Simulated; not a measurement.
# Does disorder add resistance in series? Ru(0001) layers with 75 % Nb

Two lengths of the disordered region are known. What area resistance does the third give?

How it was computed: unnamed code, plane waves with PAW datasets at their recommended cutoffs (420 eV for most), Fermi-Dirac smearing; ballistic transmission by layer matching. The area resistance is RA = A (h/2e²)(1/T − 1/N), with T the zone-mean transmission per spin and N the lead's channels, both averaged over a few energies near the Fermi level; for magnets each spin is taken apart, with h/e², and the two conduct in parallel. Lateral cell 2x2, PBE, a fresh random draw for each length.

Results; the value marked ? is to be predicted:

| length (Å) | channels N | RA (fΩ m²) |
| --- | --- | --- |
| 4.28 | 5.480 | 0.683 |
| 12.8 | 5.460 | 1.24 |
| 21.4 | 5.480 | ? |

**Fit on the rows shown.**

Ohm's law makes RA linear in the length: the slope is (1.24 − 0.683)/(12.8 − 4.28) = 0.0647 fΩ m² per Å, or 65 µΩ cm. Then 1.24 + 0.0647 × 8.56. Predicted: 1.79 fΩ m².

What the run gave:

1.69 fΩ m², so the prediction is 5.7 % too high. The three lengths together give 59 µΩ cm. The two increments are 0.55 and 0.46 fΩ m², roughly as Ohm's law has it, though with one draw for each length that is a weak test.

**Limits.** The scatterers repeat sideways with the small cell. The slope is a raw one; a model of isotropic scattering puts it 1.01 times the bulk value over these lengths. Atoms sit unrelaxed on the host's lattice, and the pair may not mix at random in practice.

Measured cost of this study's runs, whether or not they are used above (SCF and transmission, PBE, k-mesh 5×5×1, cutoff 420 eV), all on 8 threads of Intel Xeon Platinum 8581C at 2.30GHz (Emerald Rapids), shared host:

| formula | atoms | wall time |
| --- | --- | --- |
| NbRu7 | 48 | 1.7 min |
| Nb9Ru23 | 64 | 4.1 min |
| Nb3Ru5 | 80 | 7 min |
